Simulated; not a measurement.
# I(V) of Li(100) + 1 ML F (hollow) / vacuum / Li(100), part 2 of 2

How does Li(100) + 1 ML F (hollow) / vacuum / Li(100) conduct as the bias rises, and where does the voltage fall?

unnamed code; plane-wave DFT, PBE, PAW files; relaxation of a short slab with its outermost layers held (the session's first sound run).

So far. Step 2 (Relaxing the junction's middle): The largest force component on a free atom ends at 0.0051 eV/Å, under the tolerance of 0.03, after 5 steps.

## (3) Under bias

Bulk layers are now laid under and over the relaxed middle, so that the leads repeat exactly. The density is solved on a 6×6 mesh with one point along the slab's normal, since vacuum closes the cell; the transmission takes a finer 12×12 mesh, because tunnelling weighs small parts of the zone. The current is taken at 300 K, and the energy step of 0.036 eV resolves that Fermi function; the density is filled with the wider smearing of 0.1 eV, which the coarser mesh needs. The outer part of each lead acts as a reservoir. Both signs of the bias are run because the two electrodes differ.

This step: plane-wave DFT, PBE, PAW files; density and current solved under bias between two reservoirs (Landauer), middle relaxed in a short slab, bulk layers laid on.

System of this step: Li(100) + 1 ML F (hollow) / vacuum / Li(100). The cell holds 28 atoms: 27 Li and 1 F. Cell: a = 3.510 Å, b = 3.510 Å, c = 62.558 Å, α = 90.0°, β = 90.0°, γ = 90.0°. It derives from Li. Regions: left lead, 15 atoms (14 Li and 1 F); right lead, 13 atoms (13 Li). Vacuum lies along c.

File input.yaml:

```yaml
crystal:
  lattice:
    - [3.51, 0.0, 0.0]
    - [0.0, 3.51, 0.0]
    - [0.0, 0.0, 62.5581092385]
  atoms:
    - { symbol: Li, position: [0.5, 0.5, 0.111895965] }
    - { symbol: Li, position: [0.0, 0.0, 0.1399498819] }
    - { symbol: Li, position: [0.5, 0.5, 0.1680037988] }
    - { symbol: Li, position: [0.0, 0.0, 0.1960577158] }
    - { symbol: Li, position: [0.5, 0.5, 0.2241116327] }
    - { symbol: Li, position: [0.0, 0.0, 0.2521655496] }
    - { symbol: Li, position: [0.5, 0.5, 0.2802194666] }
    - { symbol: Li, position: [0.0, 0.0, 0.3082733835] }
    - { symbol: Li, position: [0.5, 0.5, 0.3363273004] }
    - { symbol: Li, position: [0.0, 0.0, 0.3643812174] }
    - { symbol: Li, position: [0.5, 0.5, 0.3924351343] }
    - { symbol: Li, position: [0.0, 0.0, 0.4204890512] }
    - { symbol: Li, position: [0.5, 0.5, 0.4507019948] }
    - { symbol: Li, position: [0.0, 0.0, 0.4805999619] }
    - { symbol: F, position: [0.5, 0.5, 0.4793456192] }
    - { symbol: Li, position: [0.0, 0.0, 0.5506849168] }
    - { symbol: Li, position: [0.5, 0.5, 0.5795109488] }
    - { symbol: Li, position: [0.0, 0.0, 0.6075648657] }
    - { symbol: Li, position: [0.5, 0.5, 0.6356187826] }
    - { symbol: Li, position: [0.0, 0.0, 0.6636726996] }
    - { symbol: Li, position: [0.5, 0.5, 0.6917266165] }
    - { symbol: Li, position: [0.0, 0.0, 0.7197805334] }
    - { symbol: Li, position: [0.5, 0.5, 0.7478344504] }
    - { symbol: Li, position: [0.0, 0.0, 0.7758883673] }
    - { symbol: Li, position: [0.5, 0.5, 0.8039422842] }
    - { symbol: Li, position: [0.0, 0.0, 0.8319962012] }
    - { symbol: Li, position: [0.5, 0.5, 0.8600501181] }
    - { symbol: Li, position: [0.0, 0.0, 0.888104035] }
kpoints:
  mp_grid: { grid: [6, 6, 1] }
hamiltonian:
  xc: pbe
scf:
  occupations: { method: fermi_dirac, width: 0.1 }
  max_iter: 80
output:
  current_voltage:
    leads: [[4, 6], [22, 24]]
    bias: [0.5, -0.5, 1.0, -1.0]
    kmesh: [12, 12]
    de: 0.036
    electrode_ends: [14, 15]
  write_potential: true
  write_density: true
  volumetric_format: npy
  elf: true
```

Started as:

```console
> dft run input.yaml --threads 8 --pin off --max-ram 14336MiB --backend cpu --events-out ev --progress --plain --runs-dir out
```

Numbers of over 12 decimals in the logs are rounded to 6 here.

Log:

```text
[...]
Crystal: 28 atoms, lattice volume = 770.722 Å³
Basis set: ecut = 420 eV, 15029 PW (Γ)
Bands: 72, of which v1, the nominal top of the filled ones, is band 44 counted from 1 (43 counted from 0)
Symmetry: 8 space group operations
[...]
k-points: 10 of 36
[...]
SCF iter   1: F=—  HF=-6336.218010 eV  |F-HF|=—  |Δ(HF+E_count)|=         —  Δρ=1.95e-3  dr2=7.78e0  ethr=1.77e-3  ⟨swp⟩=12.1  Hψ=4762  notcnv=0  defer=51
[...]
SCF iter   7: F=-6336.158612 eV  HF=-6336.158612 eV  |F-HF|=1.92e-8  |Δ(HF+E_count)|=   2.56e-7  Δρ=2.12e-6  dr2=7.39e-8  ethr=1.14e-10  ⟨swp⟩=19.4  Hψ=3832  notcnv=0
SCF 1 converged in 7 iterations: F = -6336.158612 eV  dr2 = 7.39e-8
[...]
bias +0 V, iteration  1: dr2 1.46e-3 eV, mean Fermi level 0.0567 eV
bias +0 V, iteration  2: dr2 9.94e-5 eV, mean Fermi level 0.0592 eV
bias +0 V, iteration  3: dr2 4.56e-6 eV, mean Fermi level 0.0596 eV
bias +0 V, iteration  4: dr2 1.21e-6 eV, mean Fermi level 0.0598 eV
bias +0 V, iteration  5: dr2 7.79e-8 eV, mean Fermi level 0.0599 eV
bias +0.5 V, iteration  1: dr2 1.38e2 eV, mean Fermi level 0.0623 eV
bias +0.5 V, iteration  2: dr2 8.88e-2 eV, mean Fermi level 0.0594 eV
bias +0.5 V, iteration  3: dr2 7.86e-3 eV, mean Fermi level 0.0640 eV
bias +0.5 V, iteration  4: dr2 2.48e-4 eV, mean Fermi level 0.0640 eV
bias +0.5 V, iteration  5: dr2 5.69e-5 eV, mean Fermi level 0.0641 eV
bias +0.5 V, iteration  6: dr2 6.32e-6 eV, mean Fermi level 0.0643 eV
bias +0.5 V, iteration  7: dr2 7.76e-7 eV, mean Fermi level 0.0643 eV
bias +0.5 V, iteration  8: dr2 3.36e-8 eV, mean Fermi level 0.0644 eV
bias -0.5 V, iteration  1: dr2 3.54e-4 eV, mean Fermi level 0.0545 eV
bias -0.5 V, iteration  2: dr2 3.42e-5 eV, mean Fermi level 0.0551 eV
bias -0.5 V, iteration  3: dr2 4.41e-6 eV, mean Fermi level 0.0549 eV
bias -0.5 V, iteration  4: dr2 7.10e-7 eV, mean Fermi level 0.0549 eV
bias -0.5 V, iteration  5: dr2 9.37e-8 eV, mean Fermi level 0.0549 eV
bias +1 V, iteration  1: dr2 2.78e-3 eV, mean Fermi level 0.0696 eV
bias +1 V, iteration  2: dr2 8.50e-4 eV, mean Fermi level 0.0677 eV
bias +1 V, iteration  3: dr2 1.72e-5 eV, mean Fermi level 0.0679 eV
bias +1 V, iteration  4: dr2 6.91e-6 eV, mean Fermi level 0.0678 eV
bias +1 V, iteration  5: dr2 2.39e-6 eV, mean Fermi level 0.0678 eV
bias +1 V, iteration  6: dr2 2.63e-7 eV, mean Fermi level 0.0678 eV
bias +1 V, iteration  7: dr2 2.61e-8 eV, mean Fermi level 0.0677 eV
bias -1 V, iteration  1: dr2 4.94e-3 eV, mean Fermi level 0.0498 eV
bias -1 V, iteration  2: dr2 5.96e-4 eV, mean Fermi level 0.0495 eV
bias -1 V, iteration  3: dr2 2.90e-5 eV, mean Fermi level 0.0491 eV
bias -1 V, iteration  4: dr2 1.04e-5 eV, mean Fermi level 0.0490 eV
bias -1 V, iteration  5: dr2 1.24e-6 eV, mean Fermi level 0.0489 eV
bias -1 V, iteration  6: dr2 3.81e-8 eV, mean Fermi level 0.0488 eV
transmission: 105 of 980 steps passed
transmission: 201 of 980 steps passed
[...]
transmission: 980 of 980 steps passed
[...]
SCF converged after 7 iterations
Free energy (F): -6336.158612 eV
[...]
Internal energy: -6335.724759 eV  (E = F + TS)
E sigma→0 (E₀):  -6335.941686 eV
Entropy (-TS):   -0.433853 eV (-15.495 meV/atom)
Fermi energy:    0.057714 eV
[...]
--- Band table (eV; the first three rows and the last of 10) ---
  k-point 0: bands = [... 40 lower, -2.2266, -1.7533, -1.7160, -1.1875, -1.1145, -0.5976, -0.4472, 0.0010, ... 24 higher]
  k-point 1: bands = [... 40 lower, -1.9704, -1.4958, -1.4638, -0.9305, -0.8678, -0.3408, -0.2080, 0.2523, ... 24 higher]
  k-point 2: bands = [... 40 lower, -1.2183, -0.7584, -0.7411, -0.2289, -0.1988, 0.2956, 0.3571, 0.7457, ... 24 higher]
  k-point 9: bands = [... 40 lower, 0.8786, 0.9023, 0.9023, 1.2971, 1.2971, 1.3325, 1.3325, 1.8228, ... 24 higher]
--- Current–voltage curve ---
  leads      : [4, 6] from 7.00 to 26.30 and [22, 24] from 36.25 to 55.56 Å, reservoirs outside 19.28 and 43.27
  electrodes : end at 29.99 and 34.45 Å
  density    : 123 bands, filled at a thermal energy of 1.000e-1 eV; current at 300 K
  bias (V)   current (A)   every other point   every other energy   edges, levels   drop (V)   electrons moved   misfit (meV)   iterations
        +0      0.0000e0            0.0000e0             0.0000e0        0.0000e0     +0.000            0.00e0           26.8   5
      +0.5     2.3207e-6           2.3233e-6            2.3210e-6      9.3187e-11     +0.486           9.14e-3           28.0   8
      -0.5    -2.3463e-6          -2.3539e-6           -2.3463e-6      3.9657e-11     -0.486          -8.54e-3           25.5   5
        +1     4.4133e-6           4.4305e-6            4.4130e-6      1.1679e-10     +0.972           1.87e-2           28.9   7
        -1    -4.5914e-6          -4.5996e-6           -4.5921e-6      9.0589e-11     -0.973          -1.62e-2           24.6   6
  At 0 V the conductance is 4.7206e-6 S, 3.8317e13 S/m².
```

It took 5.4 min on 8 threads of Arm Neoverse V2, shared host; peak memory 3.7 GiB; 34 min of CPU time.

Reading the cycles: dr2 is the Hartree energy of the density residual (eV), the measure of convergence; HF is the Harris–Foulkes estimate of the energy, which meets the free energy F at convergence.

This step gave:

* free energy: -6336.1586 eV
* energy at zero smearing: -6335.9417 eV
* Fermi energy: 0.05771 eV
* conductance at 0 V: 3.83e13 S/m²
* conductance at 0 V per cell: 0.06093 G₀
* current at 0.5 V: 2.32e-6 A
* voltage drop at 0.5 V: 0.4860 V
* current at -0.5 V: -2.35e-6 A
* voltage drop at -0.5 V: -0.4862 V
* current at 1 V: 4.41e-6 A
* voltage drop at 1 V: 0.9717 V
* current at -1 V: -4.59e-6 A
* voltage drop at -1 V: -0.9729 V
* cell area: 12.32 Å²
* I/V at the lowest positive bias, per cell: 0.05990 G₀

Cell area 12.320 Å². Table of current through one cell, I by bias:

| bias (V) | current through one cell, I (μA) |
| --- | --- |
| -1.000 | -4.59 |
| -0.500 | -2.35 |
| 0.000 | 0 |
| 0.500 | 2.32 |
| 1.000 | 4.41 |

Curves for up to five of the biases; the window between the two Fermi levels is ±V/2. The transmission per spin, zone mean by energy, zero at the mean Fermi level; read off at these points:

| energy (eV) | 0 V | 0.5 V | -0.5 V | 1 V | -1 V |
| --- | --- | --- | --- | --- | --- |
| -0.792 | - | - | - | 0.0199 | 0.0122 |
| -0.684 | - | - | - | 0.0241 | 0.0156 |
| -0.576 | - | - | - | 0.0280 | 0.0197 |
| -0.468 | - | 0.0318 | 0.0269 | 0.0320 | 0.0222 |
| -0.324 | - | 0.0378 | 0.0340 | 0.0389 | 0.0318 |
| -0.216 | 0.0448 | 0.0458 | 0.0427 | 0.0453 | 0.0385 |
| -0.108 | 0.0528 | 0.0524 | 0.0512 | 0.0505 | 0.0467 |
| 0.000 | 0.0607 | 0.0598 | 0.0602 | 0.0576 | 0.0561 |
| 0.108 | 0.0695 | 0.0670 | 0.0697 | 0.0627 | 0.0671 |
| 0.216 | 0.0783 | 0.0752 | 0.0798 | 0.0691 | 0.0781 |
| 0.324 | - | 0.0835 | 0.0899 | 0.0762 | 0.0900 |
| 0.468 | - | 0.0915 | 0.103 | 0.0846 | 0.105 |
| 0.576 | - | - | - | 0.0900 | 0.117 |
| 0.684 | - | - | - | 0.0926 | 0.125 |
| 0.792 | - | - | - | 0.0983 | 0.136 |

Table of open channels of the leads at 0 V, zone mean by energy, zero at the Fermi level:

```
energy (eV)  channels left  channels right
     -0.288           1.03            1.03
     -0.252           1.03            1.03
     -0.216           1.03            1.09
     -0.180           1.12            1.12
     -0.144           1.12            1.12
     -0.108           1.17            1.17
     -0.072           1.17            1.17
     -0.036           1.17            1.17
      0.000           1.20            1.20
      0.036           1.23            1.23
      0.072           1.17            1.17
      0.108           1.23            1.23
      0.144           1.28            1.28
      0.180           1.28            1.28
      0.216           1.23            1.23
      0.252           1.34            1.34
      0.288           1.34            1.34
```

Table of Hartree potential energy less that at 0 V, planar mean by z:

| z (Å) | 0.5 V (eV) | -0.5 V (eV) | 1 V (eV) | -1 V (eV) |
| --- | --- | --- | --- | --- |
| 5 | 0.239 | -0.243 | 0.479 | -0.483 |
| 10 | 0.255 | -0.255 | 0.509 | -0.512 |
| 15 | 0.249 | -0.250 | 0.498 | -0.502 |
| 20 | 0.247 | -0.247 | 0.493 | -0.496 |
| 25 | 0.249 | -0.250 | 0.497 | -0.501 |
| 30 | 0.115 | -0.104 | 0.236 | -0.194 |
| 35 | -0.234 | 0.234 | -0.470 | 0.468 |
| 40 | -0.242 | 0.240 | -0.485 | 0.479 |
| 45 | -0.237 | 0.240 | -0.474 | 0.479 |
| 50 | -0.244 | 0.242 | -0.488 | 0.482 |
| 55 | -0.243 | 0.245 | -0.490 | 0.488 |
| 60 | -0.124 | 0.121 | -0.246 | 0.243 |

Valence density in the ca plane at fractional y = 0.500, with atoms of Li and F within 0.2 Å of it. It is the smooth field of the valence electrons, not physical close to the nuclei.

Ten steps, logarithmic in the rise over the least value, from '0' (0 e/Å³) to '9' (11 e/Å³), each cell a mean:
```
00000000000000000000000000000000000000000000
00000000000000000000000122100000000000000000
21000000012000000001211355310000000000000121
85100000377300000037743699630000000000002685
96100000488400000048853799731000000000003896
53000000145100000014522577520000000000001452
00000000000000000000001233210000000000000000
00000000000000000000000011000000000000000000
00000000000000000000000000000000000000000000
```
Columns run along c (16.0 Å, from fractional 0.34 to 0.59 of the cell), rows up along a (3.5 Å). Atoms in or near the plane, at fractional coordinates: Li at (0.39, 0.50), Li at (0.45, 0.50), F at (0.48, 0.50), Li at (0.58, 0.50).

ELF in the ca plane at fractional y = 0.500, with atoms of Li and F within 0.2 Å of it. It is the smooth field of the valence electrons, not physical close to the nuclei.

Ten even steps from '0' (0.12 × 1e-1) to '9' (9.85 × 1e-1), each cell a mean:
```
56666666666665566775310000000001356677776655
12456665311245566631001244310001346677763212
10146652000014565200002677641000245666630010
95025640289203564028814777862000245666511794
97015530399403564039924866862000245666402996
52035641045004565104403778752000245666510351
00256653100035566410001466530000245677641000
44566666544555566664200122100001356677765444
66666666666665566776420000000001356677776666
```
Columns run along c (16.0 Å, from fractional 0.34 to 0.59 of the cell), rows up along a (3.5 Å). Atoms in or near the plane, at fractional coordinates: Li at (0.39, 0.50), Li at (0.45, 0.50), F at (0.48, 0.50), Li at (0.58, 0.50).

Electrostatic potential energy in the ca plane at fractional y = 0.500, with atoms of Li and F within 0.2 Å of it. With pseudopotentials it is smooth inside the atoms' cores, unlike the true potential.

Ten even steps from '0' (-35 eV) to '9' (4 eV), each cell a mean:
```
99999999999999999999999999999999999999999999
99999999999999999998899999999999999999999999
67899999866899999986689966999999999999998767
13799998511589999851148400499999999999986213
02799998400489999840038200299999999999985102
35899998743689999874368722699999999999997435
88999999888899999988889999999999999999998888
99999999999999999999999999999999999999999999
99999999999999999999999999999999999999999999
```
Columns run along c (16.0 Å, from fractional 0.34 to 0.59 of the cell; values clipped at the 3rd and 97th percentile), rows up along a (3.5 Å). Atoms in or near the plane, at fractional coordinates: Li at (0.39, 0.50), Li at (0.45, 0.50), F at (0.48, 0.50), Li at (0.58, 0.50).

The biased cycles converged, and the potential of a lead differs from one period to the next by at most 29 meV, within some hundredths of an eV as wanted.

By hand: at 1 V the transmission averages 0.0571 per spin between −V/2 and V/2, so I ≈ G0 T V = 7.748×10⁻⁵ S × 0.0571 × 1 V = 4.4e-6 A, against 4.4e-6 A from the program's sum.

## (4) Differences of the sweep

This step: plane-wave DFT, PBE, PAW files; density and current solved under bias between two reservoirs (Landauer), differences of the sweep.

Table of dI/dV by differences by bias:

| bias (V) | dI/dV by differences (G0 a cell) |
| --- | --- |
| -0.750 | 0.0580 |
| -0.250 | 0.0606 |
| 0.250 | 0.0599 |
| 0.750 | 0.0540 |

Rectification, by row:

```
|V| (V)  I(+V) / |I(-V)|
    0.5           0.9891
      1           0.9612
```

## (5) What came out

| Property | Result |
| --- | --- |
| conductance at 0 V | 3.8e13 S/m² |
| current density at -1 V | -3.73e13 A/m² |
| current density at -0.5 V | -1.90e13 A/m² |
| current density at 0.5 V | 1.88e13 A/m² |
| current density at 1 V | 3.58e13 A/m² |
| voltage drop at 1 V | 0.972 V |

In words: The junction passes 3.6e13 A/m² at 1 V and has a conductance of 3.8e13 S/m² at 0 V. With 0.061 G0 per surface cell the junction lies between tunnelling and contact. 97.2 % of the bias falls between the cuts in the two leads at 1 V, the rest at the reservoirs. From 0.5 to 1 V in size, I/V changes by a factor of 0.95 on the positive branch (near linear) and 0.98 on the negative one (near linear). At ±1 V the two directions differ by 4.0 % (3.8 % on the half mesh), too little to show a rectification. On every other k-point the current differs by up to 0.39 % (at 1 V), a sign, though no proof, that the mesh serves. After relaxation the F layer stands -0.078 Å over the lower face and 4.5 Å under the upper one. A full monolayer in a 1×1 cell is an idealisation; many of these adsorbates order at lower coverage.

[Logs are printed without paths, hosts, clocks, repeated set-up lines and the standing remarks that a program may print on its own settings, such as how far it seeks lower states.]

[Hosts, paths, dates, database ids (printed as entryN), source tags and the programs' standing remarks are cut or masked in the printed files.]
